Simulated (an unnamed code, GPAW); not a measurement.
**A 7-layer slab of Mo(100): work function by functional and basis**

How far do functional and basis move the work function of a 7-layer slab of Mo(100)?

Main program and level: GPAW 26.7.0 and the unnamed code; GPAW, PAW setups; slab in vacuum, in the first sound run; inputs show where later runs differ.

## Step 1: The starting structure

The cell holds 7 atoms: 7 Mo. Cell: a = 3.150 Å, b = 3.150 Å, c = 25.450 Å, α = 90.0°, β = 90.0°, γ = 90.0°. Vacuum lies along c.

## Step 2: Relaxing the atoms

Forces are removed first; all later runs use this geometry. The lowest 3 atoms are held at bulk positions and keep their forces.

The input, run.py:

```python
import json
import numpy as np
from ase import Atoms
from ase.constraints import FixAtoms
from ase.optimize import BFGS
from gpaw import GPAW, PW

slab = Atoms(
    ['Mo', 'Mo', 'Mo', 'Mo', 'Mo', 'Mo', 'Mo'],
    positions=[
        [0.00000, 0.00000, 8.00000],
        [1.57500, 1.57500, 9.57500],
        [0.00000, 0.00000, 11.15000],
        [1.57500, 1.57500, 12.72500],
        [0.00000, 0.00000, 14.30000],
        [1.57500, 1.57500, 15.87500],
        [0.00000, 0.00000, 17.45000]],
    cell=[[3.15, 0.0, 0.0], [0.0, 3.15, 0.0], [0.0, 0.0, 25.45]],
    pbc=[True, True, False])

slab.calc = GPAW(mode=PW(400), xc='PBE', kpts={'size': (10, 10, 1), 'gamma': True},
                 occupations={'name': 'fermi-dirac', 'width': 0.1}, nbands='160%',
                 convergence={'density': 0.0001}, maxiter=200,
                 poissonsolver={'dipolelayer': 'xy'},
                 symmetry={'tolerance': 1e-3, 'extra_ids': [1, 1, 1, 0, 0, 0, 0]}, txt='slab.txt')
result = {}
slab.set_constraint(FixAtoms([0, 1, 2]))
path = []
opt = BFGS(slab, maxstep=0.2)
opt.attach(lambda: path.append((slab.get_potential_energy(), slab.positions.tolist(), slab.get_forces().tolist())))
result['relaxed'] = bool(opt.run(fmax=0.05, steps=30))
result['path'] = path
energy = slab.get_potential_energy()
fermi = slab.calc.get_fermi_level()
v = slab.calc.get_electrostatic_potential().mean((0, 1)) - fermi
n = slab.calc.get_pseudo_density().mean((0, 1))
L = slab.cell[2, 2]
z = np.arange(len(v)) * L / len(v)
low, high = slab.positions[:, 2].min(), slab.positions[:, 2].max()
below, above = np.interp([low - 5.8, high + 5.8], z, v)
slopes = [np.interp(x, z, np.gradient(v, z)) for x in (low - 5.8, high + 5.8)]
eps = np.array([[slab.calc.get_eigenvalues(k, s) for k in range(len(slab.calc.get_ibz_k_points()))]
                for s in range(slab.calc.get_number_of_spins())]) - fermi
top, bottom = eps[eps < 0].max(), eps[eps > 0].min()
dipole = slab.get_dipole_moment()[2]
print(f'energy {energy:.4f} eV, Fermi level {fermi:.4f} eV, dipole {dipole:.5f} e A')
print(f'potential 5.8 A off the faces, from the Fermi level: lower {below:.4f} eV, upper {above:.4f} eV')
print(f'slope of the potential there: lower {slopes[0]:.5f}, upper {slopes[1]:.5f} eV/A')
print(f'nearest levels on the mesh: {top:.4f} and {bottom:.4f} eV')
print('magnetic moment', round(slab.get_magnetic_moment(), 3))
result.update(energy=energy, fermi=fermi, dipole=dipole, below=below, above=above, slopes=slopes, edges=[top, bottom],
              z=z.tolist(), v=v.tolist(), n=n.tolist(), positions=slab.positions.tolist(),
              forces=slab.get_forces(apply_constraint=False).tolist(), moments=slab.get_magnetic_moments().tolist())
json.dump(result, open('result.json', 'w'))
```

Command:

```console
$ OMP_NUM_THREADS=1 OPENBLAS_NUM_THREADS=1 python run.py
```

The program printed:

```text
Step          Energy          fmax
BFGS:    0      -74.497355        1.328954
BFGS:    1      -74.541835        1.145260
BFGS:    2      -74.611289        0.635385
BFGS:    3      -74.623562        0.204109
BFGS:    4      -74.624762        0.167056
BFGS:    5      -74.626513        0.089168
BFGS:    6      -74.626842        0.042732
energy -74.5048 eV, Fermi level 3.6668 eV, dipole 0.00346 e A
potential 5.8 A off the faces, from the Fermi level: lower 3.9634 eV, upper 3.8848 eV
slope of the potential there: lower -0.00027, upper 0.00024 eV/A
nearest levels on the mesh: -0.0083 and 0.0167 eV
magnetic moment 0.0
```

It took 27 min on 1 thread of Arm Neoverse V1, shared host; peak memory 0.33 GiB.

Step by step:

| step | energy less that of the first step (eV) | largest force (eV/Å) |
| --- | --- | --- |
| 1 | 0.0000 | 1.3290 |
| 2 | -0.0445 | 1.1453 |
| 3 | -0.1134 | 0.6354 |
| 4 | -0.1260 | 0.2041 |
| 5 | -0.1273 | 0.1671 |
| 6 | -0.1291 | 0.0892 |
| 7 | -0.1296 | 0.0427 |

The atoms that moved most (Å):

| atom | dx | dy | dz | length |
| --- | --- | --- | --- | --- |
| Mo7 | 0.000 | 0.000 | -0.106 | 0.106 |
| Mo6 | 0.000 | 0.000 | 0.074 | 0.074 |
| Mo4 | 0.000 | 0.000 | 0.025 | 0.025 |
| Mo5 | 0.000 | 0.000 | 0.021 | 0.021 |

Final coordinates:

```xyz
7
Lattice="3.1500 0.0000 0.0000 0.0000 3.1500 0.0000 0.0000 0.0000 25.4500" Properties=species:S:1:pos:R:3
Mo    0.0000    0.0000    8.0000
Mo    1.5750    1.5750    9.5750
Mo    0.0000    0.0000   11.1500
Mo    1.5750    1.5750   12.7500
Mo    0.0000    0.0000   14.3208
Mo    1.5750    1.5750   15.9489
Mo    0.0000    0.0000   17.3435
```

This step gave:

```
dipole along the normal                    : 0.003460 e·Å
levels nearest the Fermi level on the mesh : -0.008342, 0.01671 eV from the Fermi level
upper work function                        : 3.885 eV
lower work function                        : 3.963 eV
```

The electrostatic potential energy of an electron (without an applied field's), less the Fermi level, planar mean oscillates, so the rows of the table below give means over windows of 1.59 Å about each position, cut where the curve ends. Its maxima inside the range that stand out by 2 % of the span (Å: eV): 8.8: -7.39, 10.4: -7.92, 12.0: -7.42, 13.6: -7.86, 15.2: -7.12, 16.6: -10.6. Its minima: 8.1: -19.0, 9.5: -19.6, 11.1: -19.7, 12.7: -19.5, 14.3: -19.7, 15.9: -19.7, 17.3: -19.4.

The electrostatic potential energy of an electron (without an applied field's), less the Fermi level, planar mean by z; means over each step:

| z (Å) | electrostatic potential energy of an electron (without an applied field's), less the Fermi level, planar mean (eV) |
| --- | --- |
| 0.80 | 3.96 |
| 2.39 | 3.96 |
| 3.98 | 3.95 |
| 5.57 | 3.67 |
| 7.16 | -4.54 |
| 8.75 | -13.2 |
| 10.34 | -13.6 |
| 11.93 | -13.2 |
| 13.52 | -13.5 |
| 15.11 | -12.9 |
| 16.70 | -15.5 |
| 18.29 | -3.23 |
| 19.88 | 3.66 |
| 21.47 | 3.88 |
| 23.06 | 3.88 |
| 24.65 | 3.89 |

The pseudo valence density, planar mean oscillates, so the rows of the table below give means over windows of 1.48 Å about each position, cut where the curve ends. Its maxima inside the range that stand out by 2 % of the span (Å: e/Å³): 8.1: 1.42, 9.5: 1.45, 11.2: 1.41, 12.7: 1.46, 14.4: 1.40, 15.9: 1.46, 17.4: 1.45. Its minima: 8.7: 0.504, 10.4: 0.483, 11.9: 0.476, 13.6: 0.489, 15.1: 0.457, 16.8: 0.643.

Table of pseudo valence density, planar mean by z; means over each step:

z (Å), pseudo valence density, planar mean (e/Å³) and a bar:
```
     3.70       0.00 
     5.18       0.00 
     6.66       0.10 ###
     8.14       0.88 ###########################
     9.62       0.92 ############################
    11.10       0.92 ############################
    12.58       0.91 ############################
    14.06       0.91 ############################
    15.54       0.88 ###########################
    17.02       0.97 ##############################
    18.50       0.17 #####
    19.98       0.00 
    21.46       0.00 
    22.94       0.00
```

The relaxation lowered the energy of the cell by 0.130 eV (energies extrapolated to zero smearing; the optimiser's log prints free energies). The largest force left on a free atom is 0.043 eV/Å.

## Step 3: The slab's potential

The work function is the vacuum plateau of the electrostatic potential less the Fermi level; a dipole layer lets the two faces have plateaus of their own.

run.py, as its differences from that of step 2:

```diff
@@ -3,4 +3,2 @@
 from ase import Atoms
-from ase.constraints import FixAtoms
-from ase.optimize import BFGS
 from gpaw import GPAW, PW
@@ -13,6 +11,6 @@
         [0.00000, 0.00000, 11.15000],
-        [1.57500, 1.57500, 12.72500],
-        [0.00000, 0.00000, 14.30000],
-        [1.57500, 1.57500, 15.87500],
-        [0.00000, 0.00000, 17.45000]],
+        [1.57500, 1.57500, 12.75000],
+        [-0.00000, -0.00000, 14.32077],
+        [1.57500, 1.57500, 15.94886],
+        [0.00000, -0.00000, 17.34355]],
     cell=[[3.15, 0.0, 0.0], [0.0, 3.15, 0.0], [0.0, 0.0, 25.45]],
@@ -22,12 +20,6 @@
                  occupations={'name': 'fermi-dirac', 'width': 0.1}, nbands='160%',
-                 convergence={'density': 0.0001}, maxiter=200,
+                 convergence={'density': 1e-05}, maxiter=200,
                  poissonsolver={'dipolelayer': 'xy'},
-                 symmetry={'tolerance': 1e-3, 'extra_ids': [1, 1, 1, 0, 0, 0, 0]}, txt='slab.txt')
+                 symmetry={'tolerance': 1e-3}, txt='slab.txt')
 result = {}
-slab.set_constraint(FixAtoms([0, 1, 2]))
-path = []
-opt = BFGS(slab, maxstep=0.2)
-opt.attach(lambda: path.append((slab.get_potential_energy(), slab.positions.tolist(), slab.get_forces().tolist())))
-result['relaxed'] = bool(opt.run(fmax=0.05, steps=30))
-result['path'] = path
 energy = slab.get_potential_energy()
```

The program printed:

```text
energy -74.5048 eV, Fermi level 3.6667 eV, dipole 0.00433 e A
potential 5.8 A off the faces, from the Fermi level: lower 3.9640 eV, upper 3.8852 eV
slope of the potential there: lower -0.00038, upper 0.00037 eV/A
nearest levels on the mesh: -0.0085 and 0.0169 eV
magnetic moment 0.0
```

Run time: 6.2 min. Hardware: 1 thread; peak memory 0.33 GiB.

Numbers from this step:

| Quantity | Value |
| --- | --- |
| dipole along the normal | 0.004330 e·Å |
| levels nearest the Fermi level on the mesh | -0.008502, 0.01693 eV from the Fermi level |
| lower work function | 3.964 eV |

The electrostatic potential energy of an electron (without an applied field's), less the Fermi level, planar mean oscillates, so the rows of the table below give means over windows of 1.59 Å about each position, cut where the curve ends. Its maxima inside the range that stand out by 2 % of the span (Å: eV): 8.8: -7.39, 10.4: -7.92, 12.0: -7.42, 13.6: -7.86, 15.2: -7.12, 16.6: -10.6. Its minima: 8.1: -19.0, 9.5: -19.6, 11.1: -19.7, 12.7: -19.5, 14.3: -19.7, 15.9: -19.7, 17.3: -19.4.

The electrostatic potential energy of an electron (without an applied field's), less the Fermi level, planar mean by z; means over each step:

| z (Å) | electrostatic potential energy of an electron (without an applied field's), less the Fermi level, planar mean (eV) |
| --- | --- |
| 0.80 | 3.96 |
| 2.39 | 3.96 |
| 3.98 | 3.95 |
| 5.57 | 3.67 |
| 7.16 | -4.54 |
| 8.75 | -13.2 |
| 10.34 | -13.6 |
| 11.93 | -13.2 |
| 13.52 | -13.5 |
| 15.11 | -12.9 |
| 16.70 | -15.5 |
| 18.29 | -3.23 |
| 19.88 | 3.66 |
| 21.47 | 3.88 |
| 23.06 | 3.89 |
| 24.65 | 3.89 |

The pseudo valence density, planar mean oscillates, so the rows of the table below give means over windows of 1.48 Å about each position, cut where the curve ends. Its maxima inside the range that stand out by 2 % of the span (Å: e/Å³): 8.1: 1.42, 9.5: 1.45, 11.2: 1.41, 12.7: 1.46, 14.4: 1.40, 15.9: 1.46, 17.4: 1.45. Its minima: 8.7: 0.504, 10.4: 0.483, 11.9: 0.476, 13.6: 0.489, 15.1: 0.457, 16.8: 0.643.

The pseudo valence density, planar mean by z; means over each step:

z (Å), pseudo valence density, planar mean (e/Å³) and a bar:
```
     3.70       0.00 
     5.18       0.00 
     6.66       0.10 ###
     8.14       0.88 ###########################
     9.62       0.92 ############################
    11.10       0.92 ############################
    12.58       0.91 ############################
    14.06       0.91 ############################
    15.54       0.88 ###########################
    17.02       0.97 ##############################
    18.50       0.17 #####
    19.98       0.00 
    21.46       0.00 
    22.94       0.00
```

Force by atom:

| atom | x (eV/Å) | y (eV/Å) | z (eV/Å) | size |
| --- | --- | --- | --- | --- |
| Mo1 | 0.00 | 0.00 | 1.31 | 1.31 |
| Mo2 | 0.00 | 0.00 | -1.14 | 1.14 |
| Mo3 | 0.00 | 0.00 | -0.09 | 0.09 |
| Mo4 | 0.00 | 0.00 | -0.02 | 0.02 |
| Mo5 | 0.00 | 0.00 | -0.02 | 0.02 |
| Mo6 | 0.00 | 0.00 | -0.04 | 0.04 |
| Mo7 | 0.00 | 0.00 | -0.01 | 0.01 |

The potential is flat to 3.8e-4 eV/Å where it is read, so the vacuum is wide enough.

## Step 4: Self-consistent run: xc = "revPBE"

The same geometry under revPBE, to see how far the functional moves the levels against the vacuum.

run.py, as its differences from that of step 3:

```diff
@@ -18,3 +18,3 @@
 
-slab.calc = GPAW(mode=PW(400), xc='PBE', kpts={'size': (10, 10, 1), 'gamma': True},
+slab.calc = GPAW(mode=PW(400), xc='revPBE', kpts={'size': (10, 10, 1), 'gamma': True},
                  occupations={'name': 'fermi-dirac', 'width': 0.1}, nbands='160%',
```

The program printed:

```text
energy -71.5454 eV, Fermi level 3.7719 eV, dipole 0.00448 e A
potential 5.8 A off the faces, from the Fermi level: lower 3.8104 eV, upper 3.7288 eV
slope of the potential there: lower -0.00042, upper 0.00039 eV/A
nearest levels on the mesh: -0.0117 and 0.0068 eV
magnetic moment 0.0
```

Elapsed: 6.7 min, on 1 thread; peak memory 0.33 GiB.

This step gave:

| Item | Value |
| --- | --- |
| dipole along the normal | 0.004477 e·Å |
| levels nearest the Fermi level on the mesh | -0.01169, 0.006784 eV from the Fermi level |
| upper work function | 3.729 eV |
| lower work function | 3.810 eV |

The electrostatic potential energy of an electron (without an applied field's), less the Fermi level, planar mean oscillates, so the rows of the table below give means over windows of 1.59 Å about each position, cut where the curve ends. Its maxima inside the range that stand out by 2 % of the span (Å: eV): 8.8: -7.44, 10.4: -7.97, 12.0: -7.48, 13.6: -7.91, 15.2: -7.17, 16.6: -10.6. Its minima: 8.1: -19.0, 9.5: -19.6, 11.1: -19.8, 12.7: -19.6, 14.3: -19.7, 15.9: -19.8, 17.3: -19.4.

The electrostatic potential energy of an electron (without an applied field's), less the Fermi level, planar mean by z; means over each step:

z (Å), electrostatic potential energy of an electron (without an applied field's), less the Fermi level, planar mean (eV) and a bar from the least value:
```
     0.80        3.8 ##############################
     2.39        3.8 ##############################
     3.98        3.8 ##############################
     5.57        3.5 ##############################
     7.16       -4.6 #################
     8.75      -13.2 ####
    10.34      -13.6 ###
    11.93      -13.2 ####
    13.52      -13.6 ###
    15.11      -12.9 ####
    16.70      -15.6 
    18.29       -3.3 ###################
    19.88        3.5 ##############################
    21.47        3.7 ##############################
    23.06        3.7 ##############################
    24.65        3.7 ##############################
```

The pseudo valence density, planar mean oscillates, so the rows of the table below give means over windows of 1.48 Å about each position, cut where the curve ends. Its maxima inside the range that stand out by 2 % of the span (Å: e/Å³): 8.1: 1.42, 9.5: 1.45, 11.2: 1.41, 12.7: 1.46, 14.4: 1.40, 15.9: 1.46, 17.4: 1.45. Its minima: 8.7: 0.503, 10.4: 0.483, 11.9: 0.476, 13.6: 0.488, 15.1: 0.456, 16.8: 0.643.

Table of pseudo valence density, planar mean by z; means over each step:

z (Å), pseudo valence density, planar mean (e/Å³) and a bar:
```
     3.70       0.00 
     5.18       0.00 
     6.66       0.10 ###
     8.14       0.88 ###########################
     9.62       0.92 ############################
    11.10       0.92 ############################
    12.58       0.91 ############################
    14.06       0.91 ############################
    15.54       0.88 ###########################
    17.02       0.97 ##############################
    18.50       0.17 #####
    19.98       0.00 
    21.46       0.00 
    22.94       0.00
```

Force by atom:

| atom | x (eV/Å) | y (eV/Å) | z (eV/Å) | size |
| --- | --- | --- | --- | --- |
| Mo1 | 0.00 | 0.00 | 1.15 | 1.15 |
| Mo2 | 0.00 | 0.00 | -1.14 | 1.14 |
| Mo3 | 0.00 | 0.00 | -0.08 | 0.08 |
| Mo4 | 0.00 | 0.00 | -0.02 | 0.02 |
| Mo5 | 0.00 | 0.00 | -0.02 | 0.02 |
| Mo6 | 0.00 | 0.00 | -0.05 | 0.05 |
| Mo7 | 0.00 | 0.00 | 0.17 | 0.17 |

The upper face's work function is 3.729 eV, against 3.885 eV in the first plane-wave PBE run at this geometry.

## Step 5: OptPBE vdW: xc = "optPBE-vdW"

The same geometry under optPBE-vdW, to see how far the functional moves the levels against the vacuum (the van der Waals functionals take revPBE setups).

run.py, as its differences from that of step 4:

```diff
@@ -18,3 +18,3 @@
 
-slab.calc = GPAW(mode=PW(400), xc='revPBE', kpts={'size': (10, 10, 1), 'gamma': True},
+slab.calc = GPAW(mode=PW(400), xc='optPBE-vdW', kpts={'size': (10, 10, 1), 'gamma': True},
                  occupations={'name': 'fermi-dirac', 'width': 0.1}, nbands='160%',
```

The program printed:

```text
energy -168.5184 eV, Fermi level 3.5340 eV, dipole 0.00341 e A
potential 5.8 A off the faces, from the Fermi level: lower 4.2001 eV, upper 4.1381 eV
slope of the potential there: lower -0.00060, upper 0.00057 eV/A
nearest levels on the mesh: -0.0115 and 0.0283 eV
magnetic moment 0.0
```

The job ended after 7.2 min (1 thread; peak memory 0.46 GiB).

Numbers from this step:

- dipole along the normal: 0.003406 e·Å
- levels nearest the Fermi level on the mesh: -0.01153, 0.02827 eV from the Fermi level
- upper work function: 4.138 eV
- lower work function: 4.200 eV

The upper face's work function is 4.138 eV, against 3.885 eV in the first plane-wave PBE run at this geometry.

## Step 6: Self-consistent run: xc = "LDA"

The same geometry under LDA, to see how far the functional moves the levels against the vacuum.

run.py, as its differences from that of step 5:

```diff
@@ -18,3 +18,3 @@
 
-slab.calc = GPAW(mode=PW(400), xc='optPBE-vdW', kpts={'size': (10, 10, 1), 'gamma': True},
+slab.calc = GPAW(mode=PW(400), xc='LDA', kpts={'size': (10, 10, 1), 'gamma': True},
                  occupations={'name': 'fermi-dirac', 'width': 0.1}, nbands='160%',
```

The program printed:

```text
energy -82.5099 eV, Fermi level 3.3711 eV, dipole 0.00392 e A
potential 5.8 A off the faces, from the Fermi level: lower 4.2806 eV, upper 4.2091 eV
slope of the potential there: lower -0.00031, upper 0.00026 eV/A
nearest levels on the mesh: -0.0016 and 0.0124 eV
magnetic moment 0.0
```

Elapsed: 6.5 min, on 1 thread; peak memory 0.33 GiB.

This step gave:

```
dipole along the normal                    : 0.003923 e·Å
levels nearest the Fermi level on the mesh : -0.001605, 0.01245 eV from the Fermi level
upper work function                        : 4.209 eV
lower work function                        : 4.281 eV
```

The upper face's work function is 4.209 eV, against 3.885 eV in the first plane-wave PBE run at this geometry.

## Step 7: Real-space grid: mode = "fd"

A real-space grid is a second complete basis, so it checks the plane-wave result.

run.py, as its differences from that of step 6:

```diff
@@ -3,3 +3,3 @@
 from ase import Atoms
-from gpaw import GPAW, PW
+from gpaw import GPAW
 
@@ -18,3 +18,3 @@
 
-slab.calc = GPAW(mode=PW(400), xc='LDA', kpts={'size': (10, 10, 1), 'gamma': True},
+slab.calc = GPAW(mode='fd', h=0.18, xc='PBE', kpts={'size': (10, 10, 1), 'gamma': True},
                  occupations={'name': 'fermi-dirac', 'width': 0.1}, nbands='160%',
```

The program printed:

```text
energy -74.7656 eV, Fermi level -3.9238 eV, dipole 0.00427 e A
potential 5.8 A off the faces, from the Fermi level: lower 3.9627 eV, upper 3.8848 eV
slope of the potential there: lower -0.00025, upper 0.00024 eV/A
nearest levels on the mesh: -0.0083 and 0.0170 eV
magnetic moment 0.0
```

It took 39 min on 1 thread; peak memory 1.4 GiB.

This step gave:

* dipole along the normal: 0.004271 e·Å
* levels nearest the Fermi level on the mesh: -0.008260, 0.01698 eV from the Fermi level
* upper work function: 3.885 eV
* lower work function: 3.963 eV

The upper face's work function is 3.885 eV, against 3.885 eV in the first plane-wave PBE run at this geometry.

(Continued in part 2 of 2.)

[Logs are printed without paths, hosts, clocks, repeated set-up lines and the standing remarks that a program may print on its own settings, such as how far it seeks lower states.]

[Hosts, paths, dates, database ids (printed as entryN), source tags and the programs' standing remarks are cut or masked in the printed files.]
